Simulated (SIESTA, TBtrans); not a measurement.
# Green-function transport: 21 atomic layers of GaAs(001), As-terminated, between Ag(100) leads (relaxed at zero bias, lead layers held)

Which level of theory is enough for the transmission of 21 atomic layers of GaAs(001), As-terminated, between Ag(100) leads (relaxed at zero bias, lead layers held)? The current runs along the third cell vector; the first and last atoms are layers of the leads.

Method: PBE, numerical atomic orbitals (DZP), PseudoDojo norm-conserving files converted to PSML; other levels are named step by step, in the first sound run; inputs show where later runs differ, in SIESTA 5.4.2 and TBtrans 5.4.2.

This is a report of a sequence of runs, with most program output left out.

## 1. The structure

The cell holds 47 atoms: 26 Ag, 11 As and 10 Ga. Cell: a = 4.150 Å, b = 4.150 Å, c = 56.632 Å, α = 90.0°, β = 90.0°, γ = 90.0°. Regions: left electrode layer, 8 atoms (8 Ag); scattering region, 31 atoms (10 Ag, 11 As and 10 Ga); right electrode layer, 8 atoms (8 Ag). The structure's axis is c.

## 2. Relaxation with the leads held

The cell was put together by a script, and a conductance hangs on how the channel binds, so the channel relaxes first, in a cell of fixed length. The input lists the atoms that are held; the electrode layers are among them, since they must match the electrode run.

File RELAX.fdf:

```
SystemLabel RELAX
NumberOfAtoms 47
NumberOfSpecies 3
%block ChemicalSpeciesLabel
  1 47 Ag
  2 33 As
  3 31 Ga
%endblock ChemicalSpeciesLabel
LatticeConstant 1.0 Ang
%block LatticeVectors
  4.150000 0.000000 0.000000
  0.000000 4.150000 0.000000
  0.000000 0.000000 56.631819
%endblock LatticeVectors
AtomicCoordinatesFormat Ang
%block AtomicCoordinatesAndAtomicSpecies
  0.000000 0.000000 1.037500 1
  2.075000 2.075000 1.037500 1
  2.075000 0.000000 3.112500 1
  0.000000 2.075000 3.112500 1
  0.000000 0.000000 5.187500 1
  2.075000 2.075000 5.187500 1
  2.075000 0.000000 7.262500 1
  0.000000 2.075000 7.262500 1
  0.000000 0.000000 9.337500 1
  2.075000 2.075000 9.337500 1
  2.075000 0.000000 11.412500 1
  0.000000 2.075000 11.412500 1
  0.000000 0.000000 13.171129 2
  2.075000 0.000000 14.581857 3
  2.075000 2.075000 15.992585 2
  0.000000 2.075000 17.403313 3
  0.000000 0.000000 18.814041 2
  2.075000 0.000000 20.224769 3
  2.075000 2.075000 21.635497 2
  0.000000 2.075000 23.046225 3
  0.000000 0.000000 24.456953 2
  2.075000 0.000000 25.867682 3
  2.075000 2.075000 27.278410 2
  0.000000 2.075000 28.689138 3
  0.000000 0.000000 30.099866 2
  2.075000 0.000000 31.510594 3
  2.075000 2.075000 32.921322 2
  0.000000 2.075000 34.332050 3
  0.000000 0.000000 35.742778 2
  2.075000 0.000000 37.153506 3
  2.075000 2.075000 38.564234 2
  0.000000 2.075000 39.974962 3
  0.000000 0.000000 41.385690 2
  2.075000 0.000000 43.144319 1
  0.000000 2.075000 43.144319 1
  0.000000 0.000000 45.219319 1
  2.075000 2.075000 45.219319 1
  2.075000 0.000000 47.294319 1
  0.000000 2.075000 47.294319 1
  0.000000 0.000000 49.369319 1
  2.075000 2.075000 49.369319 1
  2.075000 0.000000 51.444319 1
  0.000000 2.075000 51.444319 1
  0.000000 0.000000 53.519319 1
  2.075000 2.075000 53.519319 1
  2.075000 0.000000 55.594319 1
  0.000000 2.075000 55.594319 1
%endblock AtomicCoordinatesAndAtomicSpecies
XC.Functional GGA
XC.Authors PBE
PAO.BasisSize DZP
PAO.EnergyShift 0.01 Ry
PAO.SplitNorm 0.15
Mesh.Cutoff 200 Ry
ElectronicTemperature 1200 K
Spin non-polarized
MaxSCFIterations 100
SCF.MustConverge false
SCF.DM.Tolerance 0.001
SCF.H.Tolerance 0.01 eV
SCF.Mixer.Method Pulay
SCF.Mixer.Weight 0.1
SCF.Mixer.History 8
WriteMullikenPop 1
%block kgrid.MonkhorstPack
  3 0 0 0.0
  0 3 0 0.0
  0 0 1 0.0
%endblock kgrid.MonkhorstPack
MD.TypeOfRun Broyden
MD.Steps 14
MD.MaxForceTol 0.1 eV/Ang
MD.MaxDispl 0.15 Ang
Geometry.Must.Converge false
WriteForces true
WriteMDXmol true
%block Geometry.Constraints
  atom [1 -- 8]
  atom [40 -- 47]
%endblock Geometry.Constraints
```

The run is started by

```console
$ OMP_NUM_THREADS=1 mpirun -n 4 siesta RELAX.fdf > relax.out
```

Wall time 6.6 min (4 MPI ranks of Arm Neoverse V2, shared host); peak memory 1.3 GiB.

Step by step:

```csv
step,energy less that of the first step (eV)
1,0.0000
2,-0.0225
3,-0.1226
4,-0.1389
```

The atoms that moved most (Å):

```csv
atom,dx,dy,dz,length
Ag11,0.000,0.000,-0.151,0.151
Ag35,0.000,0.000,0.149,0.149
Ag34,0.000,0.000,-0.090,0.090
Ag12,0.000,0.000,0.090,0.090
Ga14,0.000,0.000,0.057,0.057
Ga32,0.000,0.000,-0.055,0.055
As15,0.000,0.000,0.036,0.036
As31,0.000,0.000,-0.034,0.034
```

Numbers from this step:

```yaml
free_energy: -162183.6340 eV
fermi_energy: -2.971 eV
orbitals: 872
largest_force_component_on_a_free_atom: 0.08700 eV/Å
geometry_steps: 5
```

The path lists 4 of the run's 5 geometries; the energy of the last one is missing from the table. From the first geometry to the last the energy changes by -0.157 eV.

## 3. The electrode

This step: PBE, numerical atomic orbitals (DZP), PseudoDojo norm-conserving files converted to PSML; periodic bulk run (SIESTA 5.4.2).

System of this step: principal layer of the lead. The cell holds 8 atoms: 8 Ag. Cell: a = 4.150 Å, b = 4.150 Å, c = 8.300 Å, α = 90.0°, β = 90.0°, γ = 90.0°. The structure's axis is c.

First the electrode alone: a periodic run of one principal layer, saved for the self-energies. Its Fermi level is the reference for all that follows.

File ELEC.fdf:

```
SystemLabel ELEC
NumberOfAtoms 8
NumberOfSpecies 3
%block ChemicalSpeciesLabel
  1 47 Ag
  2 33 As
  3 31 Ga
%endblock ChemicalSpeciesLabel
LatticeConstant 1.0 Ang
%block LatticeVectors
  4.150000 0.000000 0.000000
  0.000000 4.150000 0.000000
  0.000000 0.000000 8.300000
%endblock LatticeVectors
AtomicCoordinatesFormat Ang
%block AtomicCoordinatesAndAtomicSpecies
  0.000000 0.000000 1.037500 1
  2.075000 2.075000 1.037500 1
  2.075000 0.000000 3.112500 1
  0.000000 2.075000 3.112500 1
  0.000000 0.000000 5.187500 1
  2.075000 2.075000 5.187500 1
  2.075000 0.000000 7.262500 1
  0.000000 2.075000 7.262500 1
%endblock AtomicCoordinatesAndAtomicSpecies
XC.Functional GGA
XC.Authors PBE
PAO.BasisSize DZP
PAO.EnergyShift 0.01 Ry
PAO.SplitNorm 0.15
Mesh.Cutoff 300 Ry
ElectronicTemperature 300 K
Spin non-polarized
MaxSCFIterations 200
SCF.MustConverge true
SCF.DM.Tolerance 0.0001
SCF.H.Tolerance 0.001 eV
SCF.Mixer.Method Pulay
SCF.Mixer.Weight 0.05
SCF.Mixer.History 10
WriteMullikenPop 1
%block kgrid.MonkhorstPack
  6 0 0 0.0
  0 6 0 0.0
  0 0 12 0.0
%endblock kgrid.MonkhorstPack
Diag.ParallelOverK true
TS.HS.Save true
TS.DE.Save true
```

The run is started by

```console
$ OMP_NUM_THREADS=1 mpirun -n 4 siesta ELEC.fdf > periodic.lead.out
```

Wall time 22 s (4 MPI ranks); peak memory 0.88 GiB.

This step gave:

```yaml
free_energy: -33737.1020 eV
fermi_energy: -2.106 eV
orbitals: 152
largest_coupling_past_the_next_principal_layer: 0 eV
```

SIESTA lists orbital radii in bohr. The longest on the lead's atoms, 6.90 bohr, is 3.65 Å, so two such orbitals overlap up to 7.30 Å; the nearest atoms of layers two apart are 10.58 Å apart. The projectors of the pseudopotentials let the Hamiltonian reach a little farther than the overlap.

A principal layer may touch only the next one. The stored Hamiltonian has no element past the next layer.

## 4. Self-consistent junction, 0 V, case PBE, DZP, periodic

This step: PBE, numerical atomic orbitals (DZP), PseudoDojo norm-conserving files converted to PSML; periodic run of the junction (SIESTA 5.4.2).

System of this step: 21 atomic layers of GaAs(001), As-terminated, between Ag(100) leads as built, then relaxed. The cell holds 47 atoms: 26 Ag, 11 As and 10 Ga. Its edges and angles: a = 4.150 Å, b = 4.150 Å, c = 56.632 Å, α = 90.0°, β = 90.0°, γ = 90.0°. Regions: left electrode layer, 8 atoms (8 Ag); scattering region, 31 atoms (10 Ag, 11 As and 10 Ga); right electrode layer, 8 atoms (8 Ag). The structure's axis is c.

The junction runs as a periodic cell, and its Hamiltonian is saved for the transmission.

File DEV.fdf:

```
SystemLabel DEV
NumberOfAtoms 47
NumberOfSpecies 3
%block ChemicalSpeciesLabel
  1 47 Ag
  2 33 As
  3 31 Ga
%endblock ChemicalSpeciesLabel
LatticeConstant 1.0 Ang
%block LatticeVectors
  4.150000 0.000000 0.000000
  0.000000 4.150000 0.000000
  0.000000 0.000000 56.631819
%endblock LatticeVectors
AtomicCoordinatesFormat Ang
%block AtomicCoordinatesAndAtomicSpecies
  0.000000 0.000000 1.037500 1
  2.075000 2.075000 1.037500 1
  2.075000 0.000000 3.112500 1
  0.000000 2.075000 3.112500 1
  0.000000 0.000000 5.187500 1
  2.075000 2.075000 5.187500 1
  2.075000 0.000000 7.262500 1
  0.000000 2.075000 7.262500 1
  -0.000000 0.000000 9.316346 1
  2.075000 2.075000 9.307725 1
  2.075000 0.000000 11.261435 1
  0.000000 2.075000 11.502801 1
  0.000000 0.000000 13.204476 2
  2.075000 -0.000000 14.639157 3
  2.075000 2.075000 16.028198 2
  -0.000000 2.075000 17.421599 3
  0.000000 0.000000 18.819744 2
  2.075000 0.000000 20.227352 3
  2.075000 2.075000 21.632502 2
  0.000000 2.075000 23.044052 3
  -0.000000 -0.000000 24.453302 2
  2.075000 -0.000000 25.867764 3
  2.075000 2.075000 27.281630 2
  0.000000 2.075000 28.692368 3
  -0.000000 -0.000000 30.104073 2
  2.075000 0.000000 31.510799 3
  2.075000 2.075000 32.919505 2
  -0.000000 2.075000 34.325231 3
  -0.000000 -0.000000 35.733461 2
  2.075000 -0.000000 37.135018 3
  2.075000 2.075000 38.529751 2
  0.000000 2.075000 39.920176 3
  -0.000000 -0.000000 41.354863 2
  2.075000 0.000000 43.053939 1
  0.000000 2.075000 43.293103 1
  0.000000 -0.000000 45.239738 1
  2.075000 2.075000 45.248707 1
  2.075000 -0.000000 47.305056 1
  -0.000000 2.075000 47.309814 1
  0.000000 0.000000 49.369319 1
  2.075000 2.075000 49.369319 1
  2.075000 0.000000 51.444319 1
  0.000000 2.075000 51.444319 1
  0.000000 0.000000 53.519319 1
  2.075000 2.075000 53.519319 1
  2.075000 0.000000 55.594319 1
  0.000000 2.075000 55.594319 1
%endblock AtomicCoordinatesAndAtomicSpecies
XC.Functional GGA
XC.Authors PBE
PAO.BasisSize DZP
PAO.EnergyShift 0.01 Ry
PAO.SplitNorm 0.15
Mesh.Cutoff 300 Ry
ElectronicTemperature 300 K
Spin non-polarized
MaxSCFIterations 200
SCF.MustConverge true
SCF.DM.Tolerance 0.0001
SCF.H.Tolerance 0.001 eV
SCF.Mixer.Method Pulay
SCF.Mixer.Weight 0.05
SCF.Mixer.History 10
WriteMullikenPop 1
%block kgrid.MonkhorstPack
  6 0 0 0.0
  0 6 0 0.0
  0 0 2 0.0
%endblock kgrid.MonkhorstPack
%block TS.Elecs
  Left
  Right
%endblock TS.Elecs
%block TS.Elec.Left
  HS ELEC.TSHS
  DM-init bulk
  chemical-potential Left
  semi-inf-direction -A3
  electrode-position 1
  bulk true
  Eta 0.0001 eV
  Out-of-core true
  tbt.Out-of-core false
%endblock TS.Elec.Left
%block TS.Elec.Right
  HS ELEC.TSHS
  DM-init bulk
  chemical-potential Right
  semi-inf-direction +A3
  electrode-position end -1
  bulk true
  Eta 0.0001 eV
  Out-of-core true
  tbt.Out-of-core false
%endblock TS.Elec.Right
%block TS.ChemPots
  Left
  Right
%endblock TS.ChemPots
%block TS.ChemPot.Left
  mu V/2
  contour.eq
    begin
      C-Left
      T-Left
    end
%endblock TS.ChemPot.Left
%block TS.Contour.C-Left
  part circle
  from -110.0 eV + V/2 to -10 kT + V/2
  points 40
  method g-legendre
%endblock TS.Contour.C-Left
%block TS.Contour.T-Left
  part tail
  from prev to inf
  points 10
  method g-fermi
%endblock TS.Contour.T-Left
%block TS.ChemPot.Right
  mu -V/2
  contour.eq
    begin
      C-Right
      T-Right
    end
%endblock TS.ChemPot.Right
%block TS.Contour.C-Right
  part circle
  from -110.0 eV - V/2 to -10 kT - V/2
  points 40
  method g-legendre
%endblock TS.Contour.C-Right
%block TS.Contour.T-Right
  part tail
  from prev to inf
  points 10
  method g-fermi
%endblock TS.Contour.T-Right
TS.Elecs.Neglect.Principal true
TS.Contours.Eq.Pole 2.5 eV
%block TS.Contours.nEq
  neq
%endblock TS.Contours.nEq
%block TS.Contour.nEq.neq
  part line
  from -|V|/2 - 5 kT to |V|/2 + 5 kT
  delta 0.02 eV
  method mid-rule
%endblock TS.Contour.nEq.neq
Diag.ParallelOverK true
SaveElectrostaticPotential true
DM.UseSaveDM true
SolutionMethod diagon
TS.HS.Save true
```

The run is started by

```console
$ OMP_NUM_THREADS=1 mpirun -n 4 siesta DEV.fdf > periodic.scf0.out
```

Run time: 17 min. Hardware: 4 MPI ranks; peak memory 2 GiB.

Numbers from this step:

```
free energy  : -162185.7317 eV
Fermi energy : -3.010 eV
orbitals     : 872
lead step    : -0.01106 eV
```

This run is periodic; the leads' self-energies come in only at the next step. Counted from each run's Fermi level, the end layer's on-site energies lie 0.011 eV from those of the bulk electrode, a small step on average.

## 5. Transmission at zero bias, case PBE, DZP, periodic

This step: PBE, numerical atomic orbitals (DZP), PseudoDojo norm-conserving files converted to PSML; Hamiltonian of the periodic cell between leads' self-energies (TBtrans 5.4.2).

T(E) comes from the Green function of the saved Hamiltonian with both leads attached, energy by energy.

File TBT.fdf:

```
TS.Voltage 0 eV
TBT.HS DEV.TSHS
%block TBT.k
  8 0 0 0.0
  0 8 0 0.0
  0 0 1 0.0
%endblock TBT.k
%block TBT.Contour.line
  from -1.02 eV to 1.02 eV
  delta 0.04 eV
  method mid-rule
%endblock TBT.Contour.line
TBT.T.Bulk true
TBT.DOS.Gf true
TBT.T.Eig 3
TBT.Elecs.Eta 0.0001 eV
%include DEV.fdf
```

The run is started by

```console
$ OMP_NUM_THREADS=1 mpirun -n 4 tbtrans TBT.fdf > periodic.tbt0.out
```

Elapsed: 2.6 min, on 4 MPI ranks; peak memory 0.31 GiB.

This step gave:

* transmission at the Fermi level: 0.01622
* open channels of the lead: 1.828
* conductance: 0.01623 G₀
* conductance per area: 7.30e12 S/m²
* thermopower: 2.675 μV/K

One spin. Transmission against energy, zero at the Fermi level:

```csv
energy (eV),transmission
-1.000,0.134
-0.920,0.0989
-0.880,0.101
-0.800,0.0273
-0.720,0.0421
-0.640,0.0720
-0.600,0.0584
-0.520,0.0313
-0.440,0.0127
-0.360,0.0131
-0.320,0.0150
-0.240,0.0257
-0.160,0.0175
-0.120,0.0170
-0.040,0.0165
0.000,0.0162
0.040,0.0160
0.120,0.0157
0.160,0.0157
0.240,0.0161
0.320,0.0171
0.360,0.0178
0.440,0.0202
0.520,0.0244
0.600,0.0325
0.640,0.0391
0.720,0.0621
0.800,0.103
0.880,0.157
0.920,0.183
1.000,0.214
```

At the mean Fermi level; k in fractions of b1, b2. Transmission by k:

```csv
k1,k2,weight,t
-0.375,0,0.03125,0.004163
-0.25,0,0.03125,0.002545
-0.125,0,0.03125,0.003203
0,0,0.01562,0.9831
0.5,0,0.01562,0.006427
-0.375,0.125,0.03125,1.70e-6
-0.25,0.125,0.03125,4.28e-5
-0.125,0.125,0.03125,5.35e-4
0,0.125,0.03125,0.003235
0.125,0.125,0.03125,5.35e-4
0.25,0.125,0.03125,4.28e-5
0.375,0.125,0.03125,1.70e-6
0.5,0.125,0.03125,2.24e-7
-0.375,0.25,0.03125,1.66e-8
-0.25,0.25,0.03125,3.13e-9
-0.125,0.25,0.03125,4.10e-5
0,0.25,0.03125,0.002466
0.125,0.25,0.03125,4.10e-5
0.25,0.25,0.03125,3.13e-9
0.375,0.25,0.03125,1.66e-8
0.5,0.25,0.03125,1.06e-8
-0.375,0.375,0.03125,2.05e-7
-0.25,0.375,0.03125,1.68e-8
-0.125,0.375,0.03125,1.93e-6
0,0.375,0.03125,0.004207
0.125,0.375,0.03125,1.93e-6
0.25,0.375,0.03125,1.68e-8
0.375,0.375,0.03125,2.05e-7
0.5,0.375,0.03125,1.11e-7
-0.375,0.5,0.03125,1.08e-7
-0.25,0.5,0.03125,9.89e-9
-0.125,0.5,0.03125,2.13e-7
0,0.5,0.01562,0.00624
0.5,0.5,0.01562,1.47e-11
```

Mulliken DOS an atom, one spin over height of the atomic layer and energy from the Fermi level.

log10 of the mean of each cell in states/eV. Values, 12 rows by 16 columns:
```
-0.9 -1.0 -1.1 -1.3 -1.3 -1.3 -1.2 -1.2 -1.2 -1.3 -1.3 -1.3 -1.2 -1.0 -1.0 -0.9
-0.9 -1.0 -1.2 -1.4 -1.5 -1.5 -1.5 -1.6 -1.5 -1.5 -1.6 -1.5 -1.3 -1.1 -0.9 -0.8
-1.0 -1.0 -1.2 -1.6 -1.7 -1.9 -2.0 -2.0 -2.0 -1.9 -1.8 -1.6 -1.4 -1.0 -1.0 -0.9
-1.0 -1.1 -1.3 -1.7 -1.9 -2.1 -2.3 -2.3 -2.3 -2.2 -2.0 -1.7 -1.4 -1.1 -1.0 -0.9
-0.9 -1.0 -1.3 -1.7 -2.0 -2.2 -2.4 -2.5 -2.5 -2.3 -2.1 -1.8 -1.4 -1.1 -1.0 -0.9
-0.9 -0.5 -1.2 -1.6 -1.9 -2.2 -2.4 -2.6 -2.5 -2.3 -2.1 -1.7 -1.3 -0.6 -0.7 -0.9
-0.9 -0.6 -1.1 -1.5 -1.8 -2.1 -2.3 -2.4 -2.4 -2.2 -1.9 -1.6 -1.2 -0.7 -0.7 -0.9
-0.8 -0.6 -1.1 -1.4 -1.5 -1.7 -1.8 -1.9 -1.9 -1.8 -1.6 -1.4 -1.1 -0.7 -0.8 -0.8
-0.9 -0.9 -1.3 -1.6 -1.8 -1.9 -2.0 -2.0 -2.0 -2.0 -1.9 -1.6 -1.3 -1.0 -0.9 -0.9
-0.9 -0.7 -1.0 -0.6 -0.3 -0.1  0.1  0.2  0.2  0.2  0.2  0.1  0.0 -0.2 -0.5 -0.9
-0.9 -0.6 -1.0 -1.2 -1.3 -1.4 -1.4 -1.4 -1.4 -1.4 -1.4 -1.2 -1.0 -0.7 -0.8 -1.0
-0.9 -0.5 -0.9 -1.0 -1.1 -1.1 -1.1 -1.1 -1.1 -1.1 -1.1 -1.0 -0.9 -0.6 -0.7 -1.0
```
Columns: height of the atomic layer (Å) from 9.31 to 47.3 (not evenly spaced); rows upwards: energy from the Fermi level (eV) from -1 to 1.

One spin. Open channels of the lead against energy, zero at the Fermi level:

energy (eV), open channels of the lead and a bar from the least value:
```
   -1.000       1.52 
   -0.920       1.58 ####
   -0.880       1.58 ####
   -0.800       1.58 ####
   -0.720       1.58 ####
   -0.640       1.58 ####
   -0.600       1.70 ###########
   -0.520       1.76 ###############
   -0.440       1.76 ###############
   -0.360       1.89 ######################
   -0.320       1.89 ######################
   -0.240       1.83 ###################
   -0.160       1.83 ###################
   -0.120       1.83 ###################
   -0.040       1.83 ###################
    0.000       1.83 ###################
    0.040       1.83 ###################
    0.120       1.83 ###################
    0.160       1.83 ###################
    0.240       1.95 ##########################
    0.320       1.95 ##########################
    0.360       1.95 ##########################
    0.440       1.95 ##########################
    0.520       1.95 ##########################
    0.600       1.83 ###################
    0.640       1.83 ###################
    0.720       1.83 ###################
    0.800       2.01 ##############################
    0.880       2.01 ##############################
    0.920       1.77 ###############
    1.000       1.77 ###############
```

The eigenchannel transmission by energy, zero at the Fermi level:

```csv
energy (eV),channel 1,channel 2
-1.000,0.133,8.2e-4
-0.920,0.0961,0.00285
-0.880,0.0985,0.00216
-0.800,0.0261,0.00123
-0.720,0.0413,7.4e-4
-0.640,0.0715,4.9e-4
-0.600,0.0580,4.1e-4
-0.520,0.0310,3.1e-4
-0.440,0.0125,2.5e-4
-0.360,0.0128,2.2e-4
-0.320,0.0148,2.1e-4
-0.240,0.0255,2.0e-4
-0.160,0.0173,2.0e-4
-0.120,0.0168,2.0e-4
-0.040,0.0162,2.2e-4
0.000,0.0160,2.3e-4
0.040,0.0157,2.5e-4
0.120,0.0154,3.0e-4
0.160,0.0153,3.3e-4
0.240,0.0156,4.4e-4
0.320,0.0165,6.2e-4
0.360,0.0171,7.6e-4
0.440,0.0190,0.00122
0.520,0.0222,0.00220
0.600,0.0280,0.00452
0.640,0.0322,0.00688
0.720,0.0448,0.0174
0.800,0.0678,0.0352
0.880,0.0929,0.0638
0.920,0.113,0.0700
1.000,0.154,0.0595
```

The conductance is 0.0162 G0. The largest eigenchannels at the Fermi level pass 0.016 and 2.3e-4 (means over the transverse mesh). The thermopower is positive, since T(E) falls through the Fermi level. A single transverse k-point gives 95 % of T at the Fermi level, so the value hangs on the mesh. By hand: With G0 = 2e²/h = 77.48 µS, G = 0.0162 × 77.48 µS = 1.26 µS, a resistance of 795 kΩ a cell. Mott's formula S = −(π²k²T/3e) d ln T/dE has the factor 7.33 µV/K × eV at 300 K; T(−0.05 eV) = 0.01651 and T(+0.05 eV) = 0.01594 give a slope of -0.355 per eV and S ≈ 2.60 µV/K, against 2.68 from the full integral. Per area that is a resistance of 0.137 Ω µm². The largest transmission lies at normal incidence, 0.98.

[end of part 1 of 2]

[Logs are printed without paths, hosts, clocks, repeated set-up lines and the standing remarks that a program may print on its own settings, such as how far it seeks lower states.]

[Hosts, paths, dates, database ids (printed as entryN), source tags and the programs' standing remarks are cut or masked in the printed files.]
